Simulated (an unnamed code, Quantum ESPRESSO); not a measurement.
# Rh(100), 5 layers, one monolayer of S on top sites: vacuum level and surface dipole, part 3 of 6

How much energy does it take to lift an electron out of Rh(100), 5 layers, one monolayer of S on top sites, and how far do the settings matter?

Quantum ESPRESSO 7.5; plane-wave DFT, PBE, GBRV ultrasoft pseudopotentials; geometry and cross-check by the unnamed code with PAW datasets.

So far. Step 3 (Self-consistent run): The run needed 95 iterations to bring the estimated error under 1e-07 Ry; the largest force on any atom, held or free, is 0.55 eV/Å. Step 4 (Potential by pp.x): The vacuum is flat to 0.2 meV/Å, so its level is well defined. Inside the slab the curve depends on the local part of the pseudopotentials; only the vacuum level has a meaning of its own.

**5. Macroscopic average**

average.x takes the planar mean and smooths it over a window of one repeat.

avg.in

```
1
pot.dat
1.0
560
3
3.5904796368
```

Command:

```bash
$ OMP_NUM_THREADS=1 average.x < avg.in > avg.out
```

The program printed:

```text
[banner, memory and clock lines left out]
Program AVERAGE v.7.5 starts

          URL

     Reading header from file  pot.dat
     Reading data from file  pot.dat
     Output written to file avg.dat

[...]
```

This step gave:

* average.x's running mean inside the slab, on the run's own zero: -4.430 eV
* mean potential by an exact Fourier window inside the slab, on the run's own zero: -4.428 eV

The potential energy (planar mean) oscillates, so the rows of the table below give means over windows of 1.95 Å about each position, cut where the curve ends. Its maxima inside the range that stand out by 2 % of the span (Å: eV): 9.3: -3.04, 11.2: -3.33, 13.1: -2.74, 15.1: -2.90, 17.1: 1.14. Its minima: 8.3: -15.6, 10.2: -15.9, 12.1: -16.0, 14.1: -15.9, 16.0: -15.8, 18.1: -17.3.

Electrostatic potential energy of an electron, with the sawtooth; zero at the Fermi level; window 1.9000 Å. Potential energy against z; means over each step:

```
z (Å)  planar mean (eV)  running mean (eV)
 0.97              5.09               5.09
 2.92              5.09               5.09
 4.87              5.07               5.05
 6.82              2.16              0.944
 8.77             -9.60              -9.30
10.72             -10.0              -9.94
12.67             -9.67              -9.69
14.62             -9.63              -9.60
16.57             -7.11              -7.48
18.52             -6.96              -5.37
20.47              4.97               4.63
22.42              5.11               5.11
24.38              5.11               5.11
26.32              5.11               5.11
```

Where the running mean is not flat inside, average.x's window, rounded to the grid, doesn't match the spacings there.

**6. Density by pp.x**

The density shows how far the electrons spill into the vacuum.

rho.in

```
&inputpp
  prefix = 'scf'
  outdir = './out'
  filplot = 'rho.dat'
  plot_num = 0
/
```

Command:

```bash
$ OMP_NUM_THREADS=1 mpirun -n 4 pp.x -in rho.in > rho.out
```

The program printed:

```text
[banner, memory and clock lines left out]
Program POST-PROC v.7.5 starts

          URL

     ./out/scf.save/

     IMPORTANT: XC functional enforced from input :
     Exchange-correlation= PBE
                           (   1   4   3   4   0   0   0)
     Any further DFT definition will be discarded
     Please, verify this is what you really want

     negative rho (up, down):  2.946E-01 0.000E+00

     Adding external electric field

     Computed dipole along edir(3) :
        Dipole               -0.0021 Ry au,         -0.0052 Debye
        Dipole field         -0.0000 Ry au,

        Potential amp.        0.0019 Ry
        Total length         48.2560 bohr

     Calling punch_plot, plot_num =   0
     Writing data to file  rho.dat
     Message from routine chdens:
     namelist plot not found or invalid, exiting
```

This step gave:

```
electrons by integration : 81.00 e
```

Mean over planes. Table of valence density, planar mean by z:

```
z (Å)  valence density, planar mean (e/Å³)
  4.5                               1.0e-4
  5.0                               3.6e-4
  5.5                              0.00133
  6.0                              0.00484
  6.5                               0.0181
  7.0                               0.0699
  7.5                                0.339
  8.0                                 1.54
  8.5                                 1.66
  9.0                                0.601
  9.5                                0.593
 10.0                                 1.66
 10.5                                 1.55
 11.0                                0.487
 11.5                                0.780
 12.0                                 1.67
 12.5                                 1.32
 13.0                                0.417
 13.5                                0.920
 14.0                                 1.65
 14.5                                 1.15
 15.0                                0.398
 15.5                                 1.10
 16.0                                 1.62
 16.5                                0.928
 17.0                                0.262
 17.5                                0.355
 18.0                                0.467
 18.5                                0.472
 19.0                                0.241
 19.5                               0.0542
 20.0                               0.0105
 20.5                              0.00201
 21.0                               4.0e-4
 21.5                               8.1e-5
```

Valence density in the ca plane at fractional y = 0.000, with atoms of Rh and S within 0.2 Å of it. It is the smooth field of the valence electrons, not physical close to the nuclei.

Ten steps, logarithmic in the rise over the least value, from '0' (-0.5 e/Å³) to '9' (6.9 e/Å³), each cell a mean:
```
75545579998655555799976666665444444444444444
65555567987555555689865666655444444444444444
55555555665555555566655555554444444444444444
55555555555555555555554555544444444444444444
55555555555555555555555555554444444444444444
55555557876555555678755566654444444444444444
65555569998555555799976666665444444444444444
75545579499654455890976666665444444444444444
```
Columns run along c (16.0 Å, from fractional 0.34 to 0.94 of the cell), rows up along a (2.7 Å). Atoms in or near the plane, at fractional coordinates: Rh at (0.45, 0.00), Rh at (0.60, 0.00), S at (0.68, 0.00).

The density integrates to 81.000 electrons, as the 81 of the input ask.

**7. Projections on atomic orbitals**

projwfc.x splits the states by atom and orbital; the spilling says how much the atomic basis misses.

pdos.in

```
&projwfc
  prefix = 'scf'
  outdir = './out'
  filpdos = 'pdos'
  Emin = -2.476
  Emax = 9.524
  DeltaE = 0.1
  ngauss = 0
  degauss = 0.01
/
```

Command:

```bash
$ OMP_NUM_THREADS=1 mpirun -n 4 projwfc.x -in pdos.in > pdos.out
```

The program printed:

```text
[banner, memory and clock lines left out]
Program PROJWFC v.7.5 starts

          URL

     ./out/scf.save/

     IMPORTANT: XC functional enforced from input :
     Exchange-correlation= PBE
                           (   1   4   3   4   0   0   0)
     Any further DFT definition will be discarded
     Please, verify this is what you really want

     negative rho (up, down):  2.946E-01 0.000E+00

     Adding external electric field

     Computed dipole along edir(3) :
        Dipole               -0.0021 Ry au,         -0.0052 Debye
        Dipole field         -0.0000 Ry au,

        Potential amp.        0.0019 Ry
        Total length         48.2560 bohr

     Gaussian broadening (read from input): ngauss,degauss=   0    0.010000

     Calling projwave ....
     one sub-group per band group will be used

     linear algebra parallelized on   4 procs

  Problem Sizes
  natomwfc =           64
  nx       =           32
  nbnd     =           49
  nkstot   =           52
  npwx     =         1412
  nkb      =          133

     Atomic states used for projection
     (read from pseudopotential files):

     state #   1: atom   1 (Rh ), wfc  1 (l=1 m= 1)
     state #   2: atom   1 (Rh ), wfc  1 (l=1 m= 2)
     state #   3: atom   1 (Rh ), wfc  1 (l=1 m= 3)
     state #   4: atom   1 (Rh ), wfc  2 (l=2 m= 1)
     state #   5: atom   1 (Rh ), wfc  2 (l=2 m= 2)
     state #   6: atom   1 (Rh ), wfc  2 (l=2 m= 3)
     state #   7: atom   1 (Rh ), wfc  2 (l=2 m= 4)
     state #   8: atom   1 (Rh ), wfc  2 (l=2 m= 5)
     state #   9: atom   1 (Rh ), wfc  3 (l=0 m= 1)
     state #  10: atom   1 (Rh ), wfc  4 (l=1 m= 1)
     state #  11: atom   1 (Rh ), wfc  4 (l=1 m= 2)
     state #  12: atom   1 (Rh ), wfc  4 (l=1 m= 3)
     state #  13: atom   2 (Rh ), wfc  1 (l=1 m= 1)
     state #  14: atom   2 (Rh ), wfc  1 (l=1 m= 2)
     state #  15: atom   2 (Rh ), wfc  1 (l=1 m= 3)
     state #  16: atom   2 (Rh ), wfc  2 (l=2 m= 1)
     state #  17: atom   2 (Rh ), wfc  2 (l=2 m= 2)
     state #  18: atom   2 (Rh ), wfc  2 (l=2 m= 3)
     state #  19: atom   2 (Rh ), wfc  2 (l=2 m= 4)
     state #  20: atom   2 (Rh ), wfc  2 (l=2 m= 5)
     state #  21: atom   2 (Rh ), wfc  3 (l=0 m= 1)
     state #  22: atom   2 (Rh ), wfc  4 (l=1 m= 1)
     state #  23: atom   2 (Rh ), wfc  4 (l=1 m= 2)
     state #  24: atom   2 (Rh ), wfc  4 (l=1 m= 3)
     state #  25: atom   3 (Rh ), wfc  1 (l=1 m= 1)
     state #  26: atom   3 (Rh ), wfc  1 (l=1 m= 2)
     state #  27: atom   3 (Rh ), wfc  1 (l=1 m= 3)
     state #  28: atom   3 (Rh ), wfc  2 (l=2 m= 1)
     state #  29: atom   3 (Rh ), wfc  2 (l=2 m= 2)
     state #  30: atom   3 (Rh ), wfc  2 (l=2 m= 3)
     state #  31: atom   3 (Rh ), wfc  2 (l=2 m= 4)
     state #  32: atom   3 (Rh ), wfc  2 (l=2 m= 5)
     state #  33: atom   3 (Rh ), wfc  3 (l=0 m= 1)
     state #  34: atom   3 (Rh ), wfc  4 (l=1 m= 1)
     state #  35: atom   3 (Rh ), wfc  4 (l=1 m= 2)
     state #  36: atom   3 (Rh ), wfc  4 (l=1 m= 3)
     state #  37: atom   4 (Rh ), wfc  1 (l=1 m= 1)
     state #  38: atom   4 (Rh ), wfc  1 (l=1 m= 2)
     state #  39: atom   4 (Rh ), wfc  1 (l=1 m= 3)
     state #  40: atom   4 (Rh ), wfc  2 (l=2 m= 1)
     state #  41: atom   4 (Rh ), wfc  2 (l=2 m= 2)
     state #  42: atom   4 (Rh ), wfc  2 (l=2 m= 3)
     state #  43: atom   4 (Rh ), wfc  2 (l=2 m= 4)
     state #  44: atom   4 (Rh ), wfc  2 (l=2 m= 5)
     state #  45: atom   4 (Rh ), wfc  3 (l=0 m= 1)
     state #  46: atom   4 (Rh ), wfc  4 (l=1 m= 1)
     state #  47: atom   4 (Rh ), wfc  4 (l=1 m= 2)
     state #  48: atom   4 (Rh ), wfc  4 (l=1 m= 3)
     state #  49: atom   5 (Rh ), wfc  1 (l=1 m= 1)
     state #  50: atom   5 (Rh ), wfc  1 (l=1 m= 2)
     state #  51: atom   5 (Rh ), wfc  1 (l=1 m= 3)
     state #  52: atom   5 (Rh ), wfc  2 (l=2 m= 1)
     state #  53: atom   5 (Rh ), wfc  2 (l=2 m= 2)
     state #  54: atom   5 (Rh ), wfc  2 (l=2 m= 3)
     state #  55: atom   5 (Rh ), wfc  2 (l=2 m= 4)
     state #  56: atom   5 (Rh ), wfc  2 (l=2 m= 5)
     state #  57: atom   5 (Rh ), wfc  3 (l=0 m= 1)
     state #  58: atom   5 (Rh ), wfc  4 (l=1 m= 1)
     state #  59: atom   5 (Rh ), wfc  4 (l=1 m= 2)
     state #  60: atom   5 (Rh ), wfc  4 (l=1 m= 3)
     state #  61: atom   6 (S  ), wfc  1 (l=0 m= 1)
     state #  62: atom   6 (S  ), wfc  2 (l=1 m= 1)
     state #  63: atom   6 (S  ), wfc  2 (l=1 m= 2)
     state #  64: atom   6 (S  ), wfc  2 (l=1 m= 3)

[... projections of each state ...]
Lowdin Charges:

     Atom #   1: total charge =  14.9580, s =  0.3330,
     Atom #   1: total charge =  14.9580, p =  6.7259, pz=  2.1717, px=  2.2771, py=  2.2771,
     Atom #   1: total charge =  14.9580, d =  7.8991, dz2=  1.6751, dxz=  1.5763, dyz=  1.5763, dx2-y2=  1.5120, dxy=  1.5593,
     Atom #   2: total charge =  15.0131, s =  0.2908,
     Atom #   2: total charge =  15.0131, p =  6.9529, pz=  2.3334, px=  2.3097, py=  2.3097,
     Atom #   2: total charge =  15.0131, d =  7.7693, dz2=  1.6623, dxz=  1.4743, dyz=  1.4743, dx2-y2=  1.5275, dxy=  1.6309,
     Atom #   3: total charge =  14.9880, s =  0.2849,
     Atom #   3: total charge =  14.9880, p =  6.9180, pz=  2.3087, px=  2.3046, py=  2.3046,
     Atom #   3: total charge =  14.9880, d =  7.7851, dz2=  1.6533, dxz=  1.4966, dyz=  1.4966, dx2-y2=  1.4854, dxy=  1.6533,
     Atom #   4: total charge =  15.0272, s =  0.2912,
     Atom #   4: total charge =  15.0272, p =  6.9341, pz=  2.3146, px=  2.3098, py=  2.3098,
     Atom #   4: total charge =  15.0272, d =  7.8020, dz2=  1.6344, dxz=  1.5152, dyz=  1.5152, dx2-y2=  1.5097, dxy=  1.6276,
     Atom #   5: total charge =  15.2026, s =  0.3352,
     Atom #   5: total charge =  15.2026, p =  6.9868, pz=  2.3787, px=  2.3040, py=  2.3040,
     Atom #   5: total charge =  15.2026, d =  7.8807, dz2=  1.3727, dxz=  1.6471, dyz=  1.6471, dx2-y2=  1.5400, dxy=  1.6738,
     Atom #   6: total charge =   5.6873, s =  1.7355,
     Atom #   6: total charge =   5.6873, p =  3.9519, pz=  1.3948, px=  1.2785, py=  1.2785,
     Atom #   6: total charge =   5.6873, d =  0.0000, dz2=  0.0000, dxz=  0.0000, dyz=  0.0000, dx2-y2=  0.0000, dxy=  0.0000,
     Spilling Parameter:   0.0015
```

Read from the output:

- spilling of the projection: 0.0015

Projected DOS an atom over height of the atomic layer and energy from the Fermi level. Columns are the atomic layers from the bottom up.

Ten even steps from '0' (0.00 states/eV) to '9' (2.42 states/eV), each cell a mean:
```
333331
677631
854751
854572
956682
857561
844441
853550
778871
679773
556774
554451
564563
485673
387853
168522
034322
000001
000000
000000
000000
000000
```
Columns: height of the atomic layer (Å) from 8.3 to 18.2 (not evenly spaced); rows upwards: energy from the Fermi level (eV) from -8.00 to 1.00.

The atomic orbitals miss 0.1 % of the occupied states; for empty states the projections can miss much more.

[end of part 3 of 6]

[Logs are printed without paths, hosts, clocks, repeated set-up lines and the standing remarks that a program may print on its own settings, such as how far it seeks lower states.]

[Hosts, paths, dates, database ids (printed as entryN), source tags and the programs' standing remarks are cut or masked in the printed files.]

[Maps of the electrostatic potential energy from the unnamed code leave out the sawtooth potential of an applied field or a dipole correction, so their vacuum need not be flat; planar profiles and work functions include it.]
